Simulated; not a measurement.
# SeSO: complex band structure

Aim: relax a made-up compound, SeSO, and see how good a tunnel barrier it would be. It is built by putting Se for part of the O in the SO2 structure of space group Aea2, with the volume rescaled by atomic radii. The parent structure comes from the Materials Project.

Calculated with an electronic-structure code; r2SCAN DFT, plane waves, PAW files, in the first sound run; inputs show where later runs differ.

This is a report of a sequence of runs, with most program output left out.

The structure was built from a prototype and need not be the compound's stable phase.

## Step 1: The structure

It takes space group Pc (No. 7, monoclinic). Conventional cell: a = 4.762 Å, b = 6.681 Å, c = 6.561 Å, α = 90.00°, β = 133.54°, γ = 90.00°. Nearest to S lie 1 Se at 1.63 Å and 1 O at 1.63 Å. Se has 1 S at 1.63 Å nearest. Nearest to O lie 1 S at 1.63 Å. It derives from SO2. Se for part of the O in the SO2 structure of space group Aea2. Farther neighbours and most contacts between anions are not listed.

Structure file:

```cif
data_structure
_symmetry_space_group_name_H-M 'Pc'
_symmetry_Int_Tables_number 7
_cell_length_a 4.7624
_cell_length_b 6.6807
_cell_length_c 6.5612
_cell_angle_alpha 90.000
_cell_angle_beta 133.539
_cell_angle_gamma 90.000
_cell_volume 151.33
loop_
_atom_site_label
_atom_site_type_symbol
_atom_site_symmetry_multiplicity
_atom_site_Wyckoff_symbol
_atom_site_fract_x
_atom_site_fract_y
_atom_site_fract_z
_atom_site_occupancy
S1 S 2 a 0.99226 0.25000 0.49613 1
Se1 Se 2 a 0.23987 0.39201 0.46630 1
O1 O 2 a 0.23987 0.10799 0.77357 1
```

## Step 2: Cell and atoms at rest

The substituted atoms don't fit the parent's cell, so cell and atoms relax together. A small smearing keeps the run stable in case the gap closes on the way.

Input file input.yaml:

```yaml
crystal:
  lattice:
    - [6.6806563243, 0.0, 0.0]
    - [0.0, 3.280617357, 3.4522957712]
    - [0.0, -3.280617357, 3.4522957712]
  atoms:
    - { symbol: S, position: [0.5, 0.49613037, 0.49613037] }
    - { symbol: S, position: [0.0, 0.99613037, 0.99613037] }
    - { symbol: Se, position: [0.35798504, 0.77356722, 0.46630241] }
    - { symbol: O, position: [0.64201496, 0.46630241, 0.77356722] }
    - { symbol: O, position: [0.85798504, 0.96630241, 0.27356722] }
    - { symbol: Se, position: [0.14201496, 0.27356722, 0.96630241] }
kpoints:
  mp_grid: { grid: [4, 6, 6] }
scf:
  occupations: { method: gaussian, width: 0.03 }
hamiltonian:
  xc: r2scan
output:
  forces: true
  stress: true
relax:
  f_tol: 0.02
  max_steps: 60
  cell: {}
```

Command:

```bash
> dft run input.yaml --threads 2 --pin off --max-ram 4096MiB --backend cpu --events-out ev --progress --plain --runs-dir out
```

Elapsed: 17 min, on 2 threads of Arm Neoverse V2, shared host; peak memory 0.77 GiB; 35 min of CPU time.

Relaxation path (22 of 40):

```
step  energy less that of the first step (eV)  largest force component (eV/Å)  pressure (GPa)  volume (Å³)
   1                                   0.0000                         19.3919           27.37       151.33
   3                                  -8.8582                          2.5039           -1.46       164.13
   5                                  -9.1287                          0.4121            0.50       158.09
   7                                  -9.1828                          0.2747           -0.04       152.14
   8                                  -9.2283                          0.3204            1.00       146.52
  10                                  -9.2998                          0.5013            0.62       136.40
  12                                  -9.3149                          0.2305            0.27       136.98
  14                                  -9.3328                          0.0949           -0.04       134.87
  16                                  -9.4794                          0.6124           -0.31       125.94
  18                                  -9.8321                          0.9437            2.95       120.20
  20                                  -9.9408                          0.1570           -0.30       124.04
  21                                  -9.9486                          0.1088           -0.37       126.08
  23                                  -9.9550                          0.0274           -0.06       125.96
  25                                  -9.9570                          0.0314            0.02       124.87
  27                                  -9.9573                          0.0182            0.05       124.78
  29                                  -9.9573                          0.0028            0.00       124.91
  31                                  -9.9949                          0.0209            0.26       126.14
  33                                 -10.0069                          0.1441           -0.12       130.38
  34                                 -10.0016                          0.2262           -0.18       130.12
  36                                 -10.0080                          0.0317           -0.05       130.03
 38*                                 -10.0090                          0.0114           -0.02       130.03
 40*                                 -10.0090                          0.0040           -0.01       130.07
```

Relaxation steps marked * repeat the geometry before them on a plane-wave basis chosen anew for their cell, so energy and pressure can jump there. Other such steps can lie between the rows shown. Relaxation steps 13, 34 were tried and not accepted.

Forces are held to the 2 operations that the run works with; a distortion that breaks them can't arise in this run.

```
     cell as run  before  after   change
           a (Å)   6.681  8.840  +32.3 %
           b (Å)   4.762  3.253  -31.7 %
           c (Å)   4.762  4.523   -5.0 %
           α (°)   87.08  90.07   +3.4 %
volume (Å³/atom)   25.22  21.68  -14.0 %
```

The atoms that moved most (Å, as changes of fractional coordinates times the final cell):

```
atom      dx      dy      dz  length
  S2  -0.702  -0.208  -0.180   0.754
  S1   0.702  -0.208  -0.180   0.754
 Se3   0.316   0.456   0.181   0.584
 Se6  -0.316   0.456   0.181   0.584
  O5   0.143  -0.248  -0.002   0.286
  O4  -0.143  -0.248  -0.002   0.286
```

Final coordinates:

```cif
data_structure
_symmetry_space_group_name_H-M 'P 1'
_symmetry_Int_Tables_number 1
_cell_length_a 8.8399
_cell_length_b 3.2530
_cell_length_c 4.5232
_cell_angle_alpha 90.074
_cell_angle_beta 90.000
_cell_angle_gamma 90.000
_cell_volume 130.07
loop_
_atom_site_label
_atom_site_type_symbol
_atom_site_fract_x
_atom_site_fract_y
_atom_site_fract_z
_atom_site_occupancy
S1 S 0.57940 0.41189 0.50077 1
S2 S 0.92060 0.91189 0.00077 1
Se3 Se 0.39378 0.91180 0.42300 1
O4 O 0.62588 0.41231 0.81223 1
O5 O 0.87412 0.91231 0.31223 1
Se6 Se 0.10622 0.41180 0.92300 1
```

Numbers from this step:

```
free energy  : -13901.7333 eV
Fermi energy : 4.632 eV
pressure     : -0.005954 GPa
```

The largest force component on a free atom ends at 0.0040 eV/Å.

## Step 3: The bulk crystal and its band edges

The energy window and the wavevectors of the next steps follow from the band edges, so these are searched first, off the mesh as well.

Input file input.yaml:

```yaml
crystal:
  lattice:
    - [8.8398843951, 0.0, 0.0]
    - [0.0, 2.2923547978, 2.3080798005]
    - [0.0, -3.2133805889, 3.1833041141]
  atoms:
    - { symbol: S, position: [0.5794020768, 0.4118883684, 0.500769812] }
    - { symbol: S, position: [-0.0794020768, 0.9118883684, 1.000769812] }
    - { symbol: Se, position: [0.3937823924, 0.9117985083, 0.4229981249] }
    - { symbol: O, position: [0.6258774559, 0.4123131233, 0.8122320631] }
    - { symbol: O, position: [0.8741225441, 0.9123131233, 0.3122320631] }
    - { symbol: Se, position: [0.1062176076, 0.4117985083, 0.9229981249] }
kpoints:
  mp_grid: { grid: [4, 6, 6] }
  band_path: { path: [VBM, CBM], npoints: 30 }
scf:
  occupations: { method: fixed }
hamiltonian:
  xc: r2scan
output:
  eigenvalues: true
  write_potential: true
  write_density: true
  volumetric_format: npy
```

Wall time 2 min (2 threads); peak memory 0.69 GiB.

Numbers from this step:

- Fermi energy: 3.735 eV
- gap on the k-mesh: 1.794 eV
- gap on path: 1.748 eV, by band count; negative where bands overlap
- direct gap on path: 1.794 eV
- edge places on path: 0, 1.033 1/A along the path

Electronic bands along the path, in eV, zero at the Fermi level (highest filled level under fixed occupations); v1 is the highest filled band, c1 the lowest empty one:

```
  point     v4     v3     v2     v1    c1    c2    c3    c4
    VBM  -1.07  -0.93  -0.43   0.00  1.79  2.25  3.43  3.96
halfway  -1.45  -0.90  -0.57  -0.23  2.59  2.61  3.76  4.09
    CBM  -1.85  -1.37  -0.51  -0.13  1.75  2.67  3.41  4.16
```

The searched edges give 1.75 eV, under the 1.79 eV of the mesh, which misses an edge.

## Step 4: Complex bands

This step: r2SCAN DFT, plane waves, PAW files; complex bands by layer matching along the plane's normal.

The same crystal is laid in a cell whose first two vectors span the (001) plane (indices of the standard conventional cell, whose axes can be ordered otherwise than in the bulk input). At fixed energy and wavevector in the plane the solver finds all kz, real and complex. A few wavevectors are listed, (0, 0) and (-0.5, 0.388) in units of the plane's reciprocal vectors; the slowest state needn't be among them.

Input file input.yaml:

```yaml
crystal:
  lattice:
    - [8.839884395, 0.0, 0.0]
    - [0.0, 3.253017504, 0.0]
    - [0.0, -0.005806451, 4.523185402]
  atoms:
    - { symbol: S, position: [0.5794020768, 0.4118883684, 0.500769812] }
    - { symbol: S, position: [0.9205979232, 0.9118883684, 0.000769812] }
    - { symbol: Se, position: [0.3937823924, 0.9117985083, 0.4229981249] }
    - { symbol: O, position: [0.6258774559, 0.4123131233, 0.8122320631] }
    - { symbol: O, position: [0.8741225441, 0.9123131233, 0.3122320631] }
    - { symbol: Se, position: [0.1062176076, 0.4117985083, 0.9229981249] }
kpoints:
  mp_grid: { grid: [4, 8, 6] }
scf:
  occupations: { method: fixed }
hamiltonian:
  xc: r2scan
output:
  eigenvalues: true
  transmission:
    leads: [[0, 0]]
    kpoints: [[0.0, 0.0], [-0.5, 0.388]]
    e_range: [-1.0, 2.75]
    de: 0.07
```

Elapsed: 87 s, on 2 threads; peak memory 1.2 GiB.

Numbers from this step:

- free energy: -13901.7431 eV
- Fermi energy: 3.734 eV
- gap on the k-mesh: 1.754 eV
- level to which the leads are filled: 0.8770 eV from the Fermi level
- decay constant at the filling level, zone centre: 0.3689 Å⁻¹
- decay constant at the filling level, slowest listed point: 0.3689 Å⁻¹

K parallel (0, 0); values up to 1.5 1/Å, a degenerate pair printed once or twice; energies at which all values exceed this have no row. Im kz of the slowest decaying states against energy, zero at the highest filled level on the SCF mesh:

```
energy (eV)  decay 1 (Å⁻¹)  decay 2 (Å⁻¹)  decay 3 (Å⁻¹)  decay 4 (Å⁻¹)
    -1.0000         0.0997          0.255          0.281          0.552
    -0.7200         0.0861          0.206          0.494          0.556
    -0.5100          0.555          0.609          0.850          0.869
    -0.2300          0.257          0.550          0.706          0.812
    -0.0200          0.170          0.308          0.543          0.760
     0.2600          0.332          0.344          0.529          0.710
     0.4700          0.359          0.401          0.517          0.671
     0.7500          0.368          0.455          0.503          0.628
     1.0300          0.367          0.473          0.496          0.593
     1.2400          0.359          0.465          0.494          0.571
     1.5200          0.335          0.418          0.500          0.543
     1.7300          0.300          0.340          0.512          0.521
     2.0100          0.160          0.480          0.522          0.851
     2.2200          0.198          0.371          0.523          0.848
     2.5000          0.372          0.454          0.517          0.837
```

K parallel (-0.5, 0.388); values up to 1.5 1/Å, a degenerate pair printed once or twice; energies at which all values exceed this have no row. Im kz of the slowest decaying states against energy, zero at the highest filled level on the SCF mesh:

```
energy (eV)  decay 1 (Å⁻¹)  decay 2 (Å⁻¹)  decay 3 (Å⁻¹)  decay 4 (Å⁻¹)
      -1.00          0.249          0.250          0.425          0.426
      -0.86          0.178          0.180          0.402          0.403
      -0.72          0.422          0.423          0.538          0.666
      -0.58          0.442          0.442          0.570          0.678
      -0.44          0.183          0.457          0.458          0.600
      -0.23          0.326          0.475          0.475          0.655
      -0.09          0.116          0.375          0.484          0.484
      -0.02          0.185          0.394          0.488          0.488
       0.05          0.231          0.410          0.491          0.492
       0.19          0.296          0.437          0.498          0.498
       0.33          0.343          0.458          0.503          0.503
       0.47          0.379          0.476          0.506          0.507
       0.61          0.408          0.491          0.509          0.510
       0.75          0.432          0.503          0.512          0.512
       0.96          0.462          0.513          0.513          0.518
       1.10          0.482          0.513          0.513          0.527
       1.24          0.512          0.513          0.522          0.536
       1.38          0.473          0.483          0.511          0.511
       1.52          0.396          0.458          0.508          0.509
       1.66          0.234          0.485          0.505          0.506
       1.80          0.496          0.501          0.502          0.568
       1.94          0.496          0.497          0.502          0.574
       2.15          0.486          0.487          0.508          0.520
       2.29          0.474          0.476          0.479          0.480
       2.43          0.413          0.414          0.471          0.472
       2.57          0.325          0.326          0.463          0.464
       2.71          0.173          0.316          0.318          0.456
```

At the listed wavevectors the last open channel is at -0.16 eV and the next at +1.80 eV on the grid. At +0.89 eV, the grid energy nearest the filling level (the middle of the gap on the SCF mesh), the slowest state at the listed wavevectors decays with κ = 0.369 Å⁻¹, its amplitude falling by e over 2.7 Å. Through 1 nm of this crystal that state's transmission falls by exp(−2 × 0.369 Å⁻¹ × 10 Å) = 6.2e-4.

## Step 5: Band edges at another level, cutoff 420 eV

This step: PBEsol DFT, plane waves, PAW files.

The edges again with PBEsol, at the same atoms. Against that run the cutoff is 420 eV against 500.

Input file input.yaml:

```yaml
crystal:
  lattice:
    - [8.8398843951, 0.0, 0.0]
    - [0.0, 2.2923547978, 2.3080798005]
    - [0.0, -3.2133805889, 3.1833041141]
  atoms:
    - { symbol: S, position: [0.5794020768, 0.4118883684, 0.500769812] }
    - { symbol: S, position: [-0.0794020768, 0.9118883684, 1.000769812] }
    - { symbol: Se, position: [0.3937823924, 0.9117985083, 0.4229981249] }
    - { symbol: O, position: [0.6258774559, 0.4123131233, 0.8122320631] }
    - { symbol: O, position: [0.8741225441, 0.9123131233, 0.3122320631] }
    - { symbol: Se, position: [0.1062176076, 0.4117985083, 0.9229981249] }
kpoints:
  mp_grid: { grid: [4, 6, 6] }
  band_path: { path: [VBM, CBM], npoints: 30 }
scf:
  occupations: { method: fixed }
hamiltonian:
  xc: pbesol
output:
  eigenvalues: true
```

Wall time 60 s (2 threads); peak memory 0.46 GiB.

This step gave:

- free energy: -13736.7900 eV
- Fermi energy: 3.956 eV
- gap on the k-mesh: 1.434 eV
- gap on path: 1.434 eV, by band count; negative where bands overlap
- direct gap on path: 1.434 eV
- edge places on path: 0, 0.7108 1/A along the path

Electronic bands along the path, in eV, zero at the Fermi level (highest filled level under fixed occupations); v1 is the highest filled band, c1 the lowest empty one:

```
  point     v4     v3     v2     v1    c1    c2    c3    c4
    VBM  -1.00  -0.87  -0.42   0.00  1.43  1.90  3.20  3.72
halfway  -0.97  -0.91  -0.63  -0.47  1.72  1.77  3.37  3.56
    CBM  -1.00  -0.87  -0.42   0.00  1.43  1.90  3.20  3.72
```

The searched edges give 1.43 eV, as on the mesh.

Between step 3 and this run (PBEsol and cutoff 420 eV) the value for the gap on the k-mesh moves from 1.79 eV to 1.43 eV.

## Step 6: Complex bands at another level, cutoff 420 eV

This step: PBEsol DFT, plane waves, PAW files; complex bands by layer matching along the plane's normal.

The complex bands at that level, over its own gap, at (0, 0) and (-0.5, 0).

Input file input.yaml:

```yaml
crystal:
  lattice:
    - [8.839884395, 0.0, 0.0]
    - [0.0, 3.253017504, 0.0]
    - [0.0, -0.005806451, 4.523185402]
  atoms:
    - { symbol: S, position: [0.5794020768, 0.4118883684, 0.500769812] }
    - { symbol: S, position: [0.9205979232, 0.9118883684, 0.000769812] }
    - { symbol: Se, position: [0.3937823924, 0.9117985083, 0.4229981249] }
    - { symbol: O, position: [0.6258774559, 0.4123131233, 0.8122320631] }
    - { symbol: O, position: [0.8741225441, 0.9123131233, 0.3122320631] }
    - { symbol: Se, position: [0.1062176076, 0.4117985083, 0.9229981249] }
kpoints:
  mp_grid: { grid: [4, 8, 6] }
scf:
  occupations: { method: fixed }
hamiltonian:
  xc: pbesol
output:
  eigenvalues: true
  transmission:
    leads: [[0, 0]]
    kpoints: [[0.0, 0.0], [-0.5, 0.0]]
    e_range: [-1.0, 2.43]
    de: 0.07
```

Run time: 48 s. Hardware: 2 threads; peak memory 0.84 GiB; 95 s of CPU time.

Numbers from this step:

| Property | Result |
| --- | --- |
| free energy | -13736.8012 eV |
| level to which the leads are filled | 0.7170 eV from the Fermi level |
| decay constant at the filling level, zone centre | 0.3447 Å⁻¹ |
| decay constant at the filling level, slowest listed point | 0.3329 Å⁻¹ |

K parallel (0, 0); values up to 1.5 1/Å, a degenerate pair printed once or twice; energies at which all values exceed this have no row. Im kz of the slowest decaying states against energy, zero at the highest filled level on the SCF mesh:

```
energy (eV)  decay 1 (Å⁻¹)  decay 2 (Å⁻¹)  decay 3 (Å⁻¹)  decay 4 (Å⁻¹)
    -1.0000         0.0988          0.272          0.537          0.842
    -0.7200         0.0811          0.199          0.448          0.540
    -0.5100          0.538          0.583          0.828          0.835
    -0.2300          0.245          0.532          0.689          0.766
    -0.0200          0.162          0.294          0.523          0.720
     0.2600          0.321          0.328          0.508          0.662
     0.4700          0.340          0.382          0.495          0.625
     0.7500          0.345          0.421          0.482          0.583
     1.0300          0.335          0.415          0.478          0.549
     1.2400          0.316          0.372          0.485          0.525
     1.5200          0.224          0.255          0.489          0.500
     1.7300          0.446          0.507          0.840          0.905
     2.0100          0.299          0.408          0.507          0.834
     2.2200          0.392          0.451          0.502          0.822
```

K parallel (-0.5, 0); values up to 1.5 1/Å, a degenerate pair printed once or twice; energies at which all values exceed this have no row. Table of Im kz of the slowest decaying states by energy, zero at the highest filled level on the SCF mesh:

```
energy (eV)  decay 1 (Å⁻¹)  decay 2 (Å⁻¹)  decay 3 (Å⁻¹)  decay 4 (Å⁻¹)
      -1.00         0.0838          0.296          0.408          0.433
      -0.86          0.118          0.278          0.412          0.427
      -0.65          0.185          0.369          0.450          0.478
      -0.51          0.351          0.462          0.483          0.579
      -0.30          0.364          0.394          0.478          0.685
      -0.16          0.406          0.417          0.487          0.741
      -0.02          0.431          0.433          0.496          0.790
       0.05          0.121          0.439          0.440          0.501
       0.19          0.218          0.451          0.452          0.510
       0.40          0.286          0.456          0.465          0.524
       0.54          0.312          0.453          0.472          0.534
       0.68          0.328          0.444          0.478          0.544
       0.89          0.339          0.419          0.484          0.560
       1.03          0.339          0.392          0.488          0.570
       1.24          0.323          0.330          0.492          0.584
       1.38          0.225          0.317          0.495          0.593
       1.59          0.281          0.336          0.497          0.605
       1.73          0.234          0.376          0.497          0.612
       1.94          0.409          0.495          0.622          0.851
       2.08          0.176          0.423          0.491          0.628
       2.29          0.338          0.437          0.479          0.636
       2.43          0.406          0.443          0.469          0.641
```

At the listed wavevectors the last open channel is at -0.02 eV and the next at +1.45 eV on the grid. At +0.75 eV, the grid energy nearest the filling level (the middle of the gap on the SCF mesh), the slowest state at the listed wavevectors decays with κ = 0.333 Å⁻¹, its amplitude falling by e over 3.0 Å; the first such run, plane (001), gave 0.369 Å⁻¹.

[end of part 1 of 2]

[Logs are printed without paths, hosts, clocks, repeated set-up lines and the standing remarks that a program may print on its own settings, such as how far it seeks lower states.]

[Hosts, paths, dates, database ids (printed as entryN), source tags and the programs' standing remarks are cut or masked in the printed files.]
